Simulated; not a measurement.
# ZrPbO3 (model cell, started as cubic perovskite with Zr in the octahedra): phonons and vibrational spectra

Aim: the vibrations of ZrPbO3 (model cell, started as cubic perovskite with Zr in the octahedra), their spectra, and whether the structure is stable.

Method: DFT LDA, scalar-relativistic, plane waves, PAW; PAW set soft_1.

### 1. The starting structure

The structure is cubic, space group Pm-3m (No. 221). The conventional cell has a = 4.140 Å, b = 4.140 Å, c = 4.140 Å, α = 90.00°, β = 90.00°, γ = 90.00°. Nearest to Pb lie 12 O at 2.93 Å. Zr has 6 O at 2.07 Å nearest. O has 2 Zr at 2.07 Å nearest. Farther neighbours and most contacts between anions are not listed.

### 2. Bringing the structure to rest

Harmonic phonons are second derivatives at a point where the forces vanish, and they are wanted at zero stress, so atoms and cell are relaxed first.

The input, input.yaml:

```yaml
crystal:
  lattice:
    - [4.14, 0.0, 0.0]
    - [0.0, 4.14, 0.0]
    - [0.0, 0.0, 4.14]
  atoms:
    - { symbol: Pb, position: [0.0, 0.0, 0.0] }
    - { symbol: Zr, position: [0.5, 0.5, 0.5] }
    - { symbol: O, position: [0.5, 0.5, 0.0] }
    - { symbol: O, position: [0.5, 0.0, 0.5] }
    - { symbol: O, position: [0.0, 0.5, 0.5] }
kpoints:
  mp_grid: { grid: [8, 8, 8] }
hamiltonian:
  xc: lda
  pseudopotentials: { kind: paw, paw: { folder: soft_1 }, xc_functional: pbe }
scf:
  occupations: { method: gaussian, width: 0.02 }
output:
  forces: true
  stress: true
  eigenvalues: true
relax:
  adjacent_minimum: "off"
  f_tol: 0.005
  max_steps: 80
  cell: { stress_tol: 0.05 }
```

Started as:

```console
> dft run input.yaml --threads 4 --pin off --max-ram 16384MiB --backend cpu --events-out ev --progress --plain --runs-dir out
```

Numbers of over 12 decimals in the logs are rounded to 6 here.

The program printed:

```text
Engine: dft, aarch64-unknown-linux-gnu
Pseudopotentials: kind: paw
Pseudopotential: Pb, paw, valence charge 14, recommended cutoff 420 eV (normal), soft_1/Pb.paw
Pseudopotential: Zr, paw, valence charge 12, recommended cutoff 420 eV (normal), soft_1/Zr.paw
Pseudopotential: O, paw, valence charge 6, recommended cutoff 420 eV (normal), soft_1/O.paw
Functional definition: SPW92
  exchange = slater_x
  correlation = pw_c
Crystal: 5 atoms, lattice volume = 70.958 Å³
Basis set: ecut = 420 eV, 1357 PW (Γ)
Bands: 27, of which v1, the nominal top of the filled ones, is band 22 counted from 1 (21 counted from 0)
Symmetry: 48 space group operations
Space group: Pm-3m (ITA 221), of the structure as read, at distance tolerance 4.1e-5 Å
k-points: 35 of 512
Non-local potential: Pb, projectors of the file, l = 0: 2, l = 1: 2, l = 2: 2, l = 3: 1
Non-local potential: Zr, projectors of the file, l = 0: 3, l = 1: 2, l = 2: 2, l = 3: 1
Non-local potential: O, projectors of the file, l = 0: 2, l = 1: 2, l = 2: 1
PAW form: soft (Blöchl's): semilocal exchange-correlation on the pseudo side does not see the compensation charge
PAW frozen core: Pb, regenerated for the run's functional, and the local potential with it (the file was generated under x = pbe(κ = 0.804, μ = 0.219515), c = pbe(β = 0.066725))
PAW frozen core: Zr, regenerated for the run's functional, and the local potential with it (the file was generated under x = pbe(κ = 0.804, μ = 0.219515), c = pbe(β = 0.066725))
PAW frozen core: O, regenerated for the run's functional, and the local potential with it (the file was generated under x = pbe(κ = 0.804, μ = 0.219515), c = pbe(β = 0.066725))
PAW one-centre angular grid: Pb, 590 points (default); XC on 64 Gauss nodes
PAW one-centre angular grid: Zr, 590 points (default); XC on 64 Gauss nodes
PAW one-centre angular grid: O, 110 points (default); XC on 64 Gauss nodes
Initial density: superposition of atomic densities (chi_scale 0.1, normalization cell, long waves kept (reshape's long-wave potential 0.00 eV rms))
Initial wavefunctions: pseudopotential atomic-orbital guess
Functional: x = slater, c = lda
SCF iter   1: F=—  HF=-17353.685408 eV  |F-HF|=—  |Δ(HF+E_count)|=         —  Δρ=5.53e-2  dr2=3.93e0  ethr=3.10e-3  ⟨swp⟩=6.5  Hψ=4147  notcnv=0
preconditioner: auto → Resta (q_TF=auto, 2.519 Å⁻¹)  ε∞=4.4  [insulator: Δε(μ)=2.478 eV  Ē_g=15.536 eV  σ=0.020 eV  W_gap=1.00  n_scr=18 (ndim 8)  ℏωp=28.6 eV  f_vac=0.000  D(μ)=0.00/eV (n_scr^D=0)  ε∞_Penn≈4.4]
SCF iter   2: F=—  HF=-17352.683168 eV  |F-HF|=—  |Δ(HF+E_count)|=    1.00e0  Δρ=3.18e-2  dr2=1.16e0  ethr=3.10e-3  ⟨swp⟩=3.3  Hψ=1907  notcnv=0  defer=35
SCF iter   3: F=—  HF=-17352.247413 eV  |F-HF|=—  |Δ(HF+E_count)|=   4.36e-1  Δρ=4.93e-3  dr2=3.45e-2  ethr=2.63e-3  ⟨swp⟩=3.8  Hψ=1984  notcnv=0  defer=35
SCF iter   4: F=—  HF=-17352.237184 eV  |F-HF|=—  |Δ(HF+E_count)|=   1.02e-2  Δρ=1.45e-3  dr2=1.15e-3  ethr=7.85e-5  ⟨swp⟩=3.1  Hψ=1703  notcnv=0  defer=35
SCF iter   5: F=—  HF=-17352.237222 eV  |F-HF|=—  |Δ(HF+E_count)|=   3.82e-5  Δρ=3.09e-4  dr2=5.89e-5  ethr=2.61e-6  ⟨swp⟩=2.3  Hψ=1464  notcnv=0  defer=35
SCF iter   6: F=—  HF=-17352.237222 eV  |F-HF|=—  |Δ(HF+E_count)|=   5.08e-7  Δρ=4.33e-5  dr2=1.05e-6  ethr=1.34e-7  ⟨swp⟩=2.0  Hψ=1351  notcnv=0  defer=35
SCF iter   7: F=-17352.237222 eV  HF=-17352.237222 eV  |F-HF|=4.59e-9  |Δ(HF+E_count)|=   1.80e-7  Δρ=5.83e-6  dr2=2.42e-8  ethr=2.27e-10  ⟨swp⟩=11.0  Hψ=4647  notcnv=0
SCF 1 converged in 7 iterations: F = -17352.237222 eV  dr2 = 2.42e-8
  greatest PAW one-centre occupation: 0.994 electrons in one spin orbital (limit 2), on the Zr atom at site 1 (counted from 0), in its partial waves of l = 0
relax step   1: F+E_penalty+E_count = -17352.23722243 eV  Δ(F+E_penalty+E_count) = +0.000e0 eV  max|allowed force component| = 4.189e-29 eV/Å  Δτ_max = 0.0000 Å  P = -3.958 GPa  Ω = 70.958 Å³  (7 SCF iters, dr2 threshold 1.00e-7 eV, accepted)
Crystal: 5 atoms, lattice volume = 68.627 Å³
Initial density: handed on by an earlier stage of this run
Initial wavefunctions: those handed on with the density
iter 1 solved again at ethr=4.14e-5 eV; its pass at ethr=3.10e-3 eV (dr2=1.82e-2 eV) is discarded
SCF iter   1: F=—  HF=-17352.264843 eV  |F-HF|=—  |Δ(HF+E_count)|=         —  Δρ=5.08e-3  dr2=1.87e-2  ethr=4.14e-5  ⟨swp⟩=1.6  Hψ=6111  notcnv=0
preconditioner: auto → Resta (q_TF=auto, 2.533 Å⁻¹)  ε∞=4.4  [insulator: Δε(μ)=2.439 eV  Ē_g=15.777 eV  σ=0.020 eV  W_gap=1.00  n_scr=18 (ndim 8)  ℏωp=29.0 eV  f_vac=0.000  D(μ)=0.00/eV (n_scr^D=0)  ε∞_Penn≈4.4]
SCF iter   2: F=—  HF=-17352.260076 eV  |F-HF|=—  |Δ(HF+E_count)|=   4.77e-3  Δρ=1.93e-3  dr2=4.13e-3  ethr=4.14e-5  ⟨swp⟩=2.6  Hψ=1528  notcnv=0
SCF iter   3: F=—  HF=-17352.258579 eV  |F-HF|=—  |Δ(HF+E_count)|=   1.50e-3  Δρ=4.18e-4  dr2=2.56e-4  ethr=9.38e-6  ⟨swp⟩=2.1  Hψ=1465  notcnv=0
SCF iter   4: F=—  HF=-17352.258483 eV  |F-HF|=—  |Δ(HF+E_count)|=   9.66e-5  Δρ=7.19e-5  dr2=4.97e-6  ethr=5.82e-7  ⟨swp⟩=2.2  Hψ=1309  notcnv=0
iter 5 did not close the SCF: its close was put off for the readings that it lacked (scf_convergence_deferred on its scf_iter line)
SCF iter   5: F=-17352.258482 eV  HF=-17352.258482 eV  |F-HF|=3.54e-8  |Δ(HF+E_count)|=   9.56e-7  Δρ=1.48e-5  dr2=1.50e-7  ethr=1.13e-8  ⟨swp⟩=2.3  Hψ=1422  notcnv=0
SCF iter   6: F=-17352.258482 eV  HF=-17352.258482 eV  |F-HF|=2.28e-9  |Δ(HF+E_count)|=   7.61e-9  Δρ=2.49e-6  dr2=3.66e-9  ethr=3.41e-10  ⟨swp⟩=3.3  Hψ=4136  notcnv=0
SCF 2 converged in 6 iterations: F = -17352.258482 eV  dr2 = 3.66e-9
  greatest PAW one-centre occupation: 0.995 electrons in one spin orbital (limit 2), on the Zr atom at site 1 (counted from 0), in its partial waves of l = 0
relax step   2: F+E_penalty+E_count = -17352.25848188 eV  Δ(F+E_penalty+E_count) = -2.126e-2 eV  max|allowed force component| = 1.228e-29 eV/Å  Δτ_max = 0.0000 Å  P = +2.072 GPa  Ω = 68.627 Å³  energy of the carried Pulay correction = +6.280e-3 eV  (6 SCF iters, dr2 threshold 5.00e-7 eV, accepted)
Crystal: 5 atoms, lattice volume = 69.410 Å³
iter 1 solved again at ethr=5.72e-6 eV; its pass at ethr=3.10e-3 eV (dr2=2.52e-3 eV) is discarded
SCF iter   1: F=—  HF=-17352.261975 eV  |F-HF|=—  |Δ(HF+E_count)|=         —  Δρ=1.78e-3  dr2=2.33e-3  ethr=5.72e-6  ⟨swp⟩=2.3  Hψ=5735  notcnv=0
preconditioner: auto → Resta (q_TF=auto, 2.529 Å⁻¹)  ε∞=4.4  [insulator: Δε(μ)=2.340 eV  Ē_g=15.711 eV  σ=0.020 eV  W_gap=1.00  n_scr=18 (ndim 8)  ℏωp=28.9 eV  f_vac=0.000  D(μ)=0.00/eV (n_scr^D=0)  ε∞_Penn≈4.4]
SCF iter   2: F=—  HF=-17352.261385 eV  |F-HF|=—  |Δ(HF+E_count)|=   5.90e-4  Δρ=6.70e-4  dr2=5.11e-4  ethr=5.31e-6  ⟨swp⟩=2.3  Hψ=1349  notcnv=0
SCF iter   3: F=—  HF=-17352.261201 eV  |F-HF|=—  |Δ(HF+E_count)|=   1.85e-4  Δρ=1.50e-4  dr2=3.37e-5  ethr=1.16e-6  ⟨swp⟩=2.2  Hψ=1349  notcnv=0
SCF iter   4: F=—  HF=-17352.261190 eV  |F-HF|=—  |Δ(HF+E_count)|=   1.09e-5  Δρ=2.63e-5  dr2=6.55e-7  ethr=7.65e-8  ⟨swp⟩=2.1  Hψ=1279  notcnv=0
iter 5 did not close the SCF: its close was put off for the readings that it lacked (scf_convergence_deferred on its scf_iter line)
SCF iter   5: F=-17352.261189 eV  HF=-17352.261189 eV  |F-HF|=9.45e-9  |Δ(HF+E_count)|=   1.57e-7  Δρ=5.98e-6  dr2=2.47e-8  ethr=1.49e-9  ⟨swp⟩=2.2  Hψ=1589  notcnv=0
SCF iter   6: F=-17352.261189 eV  HF=-17352.261189 eV  |F-HF|=4.47e-10  |Δ(HF+E_count)|=   3.82e-9  Δρ=1.09e-6  dr2=7.47e-10  ethr=5.62e-11  ⟨swp⟩=1.9  Hψ=2881  notcnv=0
the search or the solves at the SCF's close seem to have found levels that the self-consistency loop had missed (the run counts 2). By its estimate they hold under 1e-12 electrons; where the run keeps them, the occupations were computed again with them
SCF 3 converged in 6 iterations: F = -17352.261189 eV  dr2 = 7.47e-10
relax step   3: F+E_penalty+E_count = -17352.26118946 eV  Δ(F+E_penalty+E_count) = -2.708e-3 eV  max|allowed force component| = 4.575e-29 eV/Å  Δτ_max = 0.0000 Å  P = -0.071 GPa  Ω = 69.410 Å³  energy of the carried Pulay correction = +4.146e-3 eV  (6 SCF iters, dr2 threshold 5.00e-7 eV, accepted)
[...]
relax step   4: F+E_penalty+E_count = -17352.26126699 eV  Δ(F+E_penalty+E_count) = -7.753e-5 eV  max|allowed force component| = 7.520e-30 eV/Å  Δτ_max = 0.0000 Å  P = -0.001 GPa  Ω = 69.384 Å³  energy of the carried Pulay correction = +4.217e-3 eV  (6 SCF iters, dr2 threshold 1.28e-8 eV, accepted)
[...]
relax step   5: F+E_penalty+E_count = -17352.25756793 eV  Δ(F+E_penalty+E_count) = +3.699e-3 eV  max|allowed force component| = 9.861e-30 eV/Å  Δτ_max = 0.0000 Å  P = -0.098 GPa  Ω = 69.384 Å³  stress off target by 9.75e-2 GPa  SCF on the basis re-selected at this cell (its energy is not comparable with the rows above)  (6 SCF iters)
[...]
relax step   6: F+E_penalty+E_count = -17352.25767730 eV  Δ(F+E_penalty+E_count) = -1.094e-4 eV  max|allowed force component| = 7.849e-30 eV/Å  Δτ_max = 0.0000 Å  P = -0.001 GPa  Ω = 69.347 Å³  energy of the carried Pulay correction = +9.814e-5 eV  (6 SCF iters, dr2 threshold 2.38e-8 eV, accepted)
iter 1 solved again at ethr=2.30e-8 eV; its pass at ethr=3.10e-3 eV (dr2=1.01e-5 eV) is discarded
SCF iter   1: F=—  HF=-17352.257521 eV  |F-HF|=—  |Δ(HF+E_count)|=         —  Δρ=6.49e-6  dr2=4.17e-9  ethr=2.30e-8  ⟨swp⟩=3.3  Hψ=7534  notcnv=0
preconditioner: auto → Resta (q_TF=auto, 2.529 Å⁻¹)  ε∞=4.4  [insulator: Δε(μ)=2.365 eV  Ē_g=15.718 eV  σ=0.020 eV  W_gap=1.00  n_scr=18 (ndim 8)  ℏωp=28.9 eV  f_vac=0.000  D(μ)=0.00/eV (n_scr^D=0)  ε∞_Penn≈4.4]
SCF iter   2: F=—  HF=-17352.257518 eV  |F-HF|=—  |Δ(HF+E_count)|=   3.18e-6  Δρ=3.08e-6  dr2=8.05e-10  ethr=9.48e-12  ⟨swp⟩=2.3  Hψ=1738  notcnv=0
iter 3 did not close the SCF: its close was put off for the readings that it lacked (scf_convergence_deferred on its scf_iter line)
SCF iter   3: F=-17352.257518 eV  HF=-17352.257518 eV  |F-HF|=3.64e-12  |Δ(HF+E_count)|=  2.15e-10  Δρ=4.97e-7  dr2=2.66e-11  ethr=1.83e-12  ⟨swp⟩=2.0  Hψ=1540  notcnv=0
iter 4 did not close the SCF: its close was put off for the readings that it lacked (scf_convergence_deferred on its scf_iter line)
SCF iter   4: F=-17352.257518 eV  HF=-17352.257518 eV  |F-HF|=3.64e-12  |Δ(HF+E_count)|=  3.64e-12  Δρ=2.34e-8  dr2=1.94e-13  ethr=1.00e-12  ⟨swp⟩=1.0  Hψ=945  notcnv=0
iter 5 did not close the SCF: its close was put off for the readings that it lacked (scf_convergence_deferred on its scf_iter line)
SCF iter   5: F=-17352.257518 eV  HF=-17352.257518 eV  |F-HF|=0.00e0  |Δ(HF+E_count)|=    0.00e0  Δρ=6.24e-9  dr2=1.12e-14  ethr=1.00e-12  ⟨swp⟩=1.0  Hψ=945  notcnv=0
iter 6 did not close the SCF: its close was put off for the readings that it lacked (scf_convergence_deferred on its scf_iter line)
SCF iter   6: F=-17352.257518 eV  HF=-17352.257518 eV  |F-HF|=3.64e-12  |Δ(HF+E_count)|=  3.64e-12  Δρ=2.49e-9  dr2=4.33e-15  ethr=1.00e-12  ⟨swp⟩=1.0  Hψ=945  notcnv=0
SCF iter   7: F=-17352.257518 eV  HF=-17352.257518 eV  |F-HF|=3.64e-12  |Δ(HF+E_count)|=  3.64e-12  Δρ=3.77e-10  dr2=9.72e-17  ethr=1.00e-12  ⟨swp⟩=2.0  Hψ=2339  notcnv=0
SCF 7 converged in 7 iterations: F = -17352.257518 eV  dr2 = 9.72e-17
relax step   7: F+E_penalty+E_count = -17352.25751786 eV  Δ(F+E_penalty+E_count) = +1.594e-4 eV  max|allowed force component| = 1.189e-29 eV/Å  Δτ_max = 0.0000 Å  P = -0.002 GPa  Ω = 69.347 Å³  stress off target by 2.16e-3 GPa  SCF on the basis re-selected at this cell (its energy is not comparable with the rows above)  (7 SCF iters)
basis re-selected at this cell: Δ(F+E_penalty+E_count) = +1.594e-4 eV, ΔP = -0.002 GPa vs the last step (what re-selecting the basis moved, of the pressure what is left beyond the Pulay correction that the steps carried, after the strain that the cell walked since its last selection, with what the two solves' SCF thresholds leave and, on support functions, any second-order correction that the steps lacked; it is no m [...]
SCF converged after 7 iterations
Free energy (F): -17352.257518 eV
Harris-Foulkes:  -17352.257518 eV  (|F-HF|=3.64e-12)
Internal energy: -17352.257518 eV  (E = F + TS)
E sigma→0 (E₀):  -17352.257518 eV
Fermi energy:    10.968796 eV
--- Per-component energies (eV) ---
  E_band       = -110.515715
  E_kinetic    = 1113.217621
  E_local      = -2391.421077  (includes V_loc(G=0)·N_el)
  E_nonlocal   = 548.241301
  E_hartree    = 855.115809
  E_xc         = -572.311557
  E_vxc        = -596.720144  (∫ρ·V_xc dr)
  E_paw        = -13398.299593  (= ΣΔE_a)
  E_vpaw       = -494.067377  (= ΣTr[D̂ρ^β])
  E_aug_tail   = 0.002343  (compensation charges beyond the density's cutoff)
  E_ewald      = -3507.385905
  E_core_change = 0.583541  (= ΣΔE_core)
  E_smearing   = -0.000000  (= −TS)
  E_closure    = 0.000000  (closes the sum)
  Σ components = -17352.257518   (vs F -17352.257518, Δ=0.00e0)
--- Forces (eV/Å), atoms counted from 1 ---
  atom   1  Pb     0.00000000    -0.00000000     0.00000000
  atom   2  Zr    -0.00000000    -0.00000000    -0.00000000
  atom   3  O      0.00000000     0.00000000    -0.00000000
  atom   4  O     -0.00000000    -0.00000000     0.00000000
  atom   5  O     -0.00000000    -0.00000000     0.00000000
  max |Σ_I F_I| component: 8.94e-30 eV/Å
--- Stress (GPa, compression-positive) ---
       -0.002156       0.000000       0.000000
        0.000000      -0.002156       0.000000
        0.000000       0.000000      -0.002156
  P = ⅓ Tr σ = -0.0022 GPa (-0.022 kbar)
--- Band table (eV; the first three rows and the last of 35) ---
  k-point 0: bands = [... 18 lower, 8.6921, 9.4279, 9.4279, 9.4279, 13.5092, 13.5092, 13.5092, 16.3548, ... 1 higher]
  k-point 1: bands = [... 18 lower, 8.6540, 8.9911, 9.3989, 9.3989, 13.5154, 13.8340, 13.8340, 15.4991, ... 1 higher]
  k-point 2: bands = [... 18 lower, 8.5644, 8.7240, 9.3726, 9.3726, 13.5306, 14.0691, 14.5163, 14.5163, ... 1 higher]
  k-point 34: bands = [... 18 lower, 6.2056, 9.7360, 9.7360, 9.7360, 15.5405, 15.5405, 15.5405, 17.2421, ... 1 higher]
--- Relaxed structure (5 steps of the walk, 5 accepted, 2 SCFs on fresh bases) ---
  F+E_penalty+E_count = -17352.25751786 eV   max|allowed force component| = 1.189e-29 eV/Å   (the final SCF, on the basis selected at the relaxed cell)
  cell:  # Å, volume = 69.3471 Å³
    - [4.108432, 0, 0]
    - [0, 4.108432, 0.0]
    - [0, 0.0, 4.108432]
  atoms:
    - { symbol: Pb, position: [0, 0, 0] }
    - { symbol: Zr, position: [0.5, 0.5, 0.5] }
    - { symbol: O, position: [0.5, 0.5, 0] }
    - { symbol: O, position: [0.5, 0, 0.5] }
    - { symbol: O, position: [0, 0.5, 0.5] }
```

It took 9.2 s on 4 threads of Arm Neoverse V1, shared host; peak memory 0.41 GiB; 32 s of CPU time.

Step by step:

```tsv
step	energy less that of the first step (eV)	largest force component (eV/Å)	pressure (GPa)	volume (Å³)
1	0.0000	0.0000	-3.96	70.96
2	-0.0213	0.0000	2.07	68.63
3	-0.0240	0.0000	-0.07	69.41
4	-0.0240	0.0000	0.00	69.38
5*	-0.0203	0.0000	-0.10	69.38
6	-0.0205	0.0000	0.00	69.35
7*	-0.0203	0.0000	0.00	69.35
```

Relaxation steps marked * repeat the geometry before them on a plane-wave basis chosen anew for their cell, so energy and pressure can jump there.

Forces are held to the 48 operations that the run works with; a distortion that breaks them can't arise in this run.

```tsv
conventional cell, symmetrised	before	after	change
a (Å)	4.140	4.108	-0.8 %
b (Å)	4.140	4.108	-0.8 %
c (Å)	4.140	4.108	-0.8 %
volume (Å³/atom)	14.19	13.87	-2.3 %
```

Final coordinates:

```xyz
5
Lattice="4.1084 0.0000 0.0000 0.0000 4.1084 0.0000 0.0000 0.0000 4.1084" Properties=species:S:1:pos:R:3 pbc="T T T"
Pb    0.0000    0.0000    0.0000
Zr    2.0542    2.0542    2.0542
O     2.0542    2.0542    0.0000
O     2.0542    0.0000    2.0542
O     0.0000    2.0542    2.0542
```

Numbers from this step:

```
pressure           : -0.002156 GPa
gap on the k-mesh  : 2.365 eV
volume per atom    : 13.87 Å³
direct gap on mesh : 2.365 eV
```

In this step the volume went from 14.19 to 13.87 Å³/atom.

[end of part 1 of 3]

[Logs are printed without paths, hosts, clocks, repeated set-up lines and the standing remarks that a program may print on its own settings, such as how far it seeks lower states.]

[Hosts, paths, dates, database ids (printed as entryN), source tags and the programs' standing remarks are cut or masked in the printed files.]
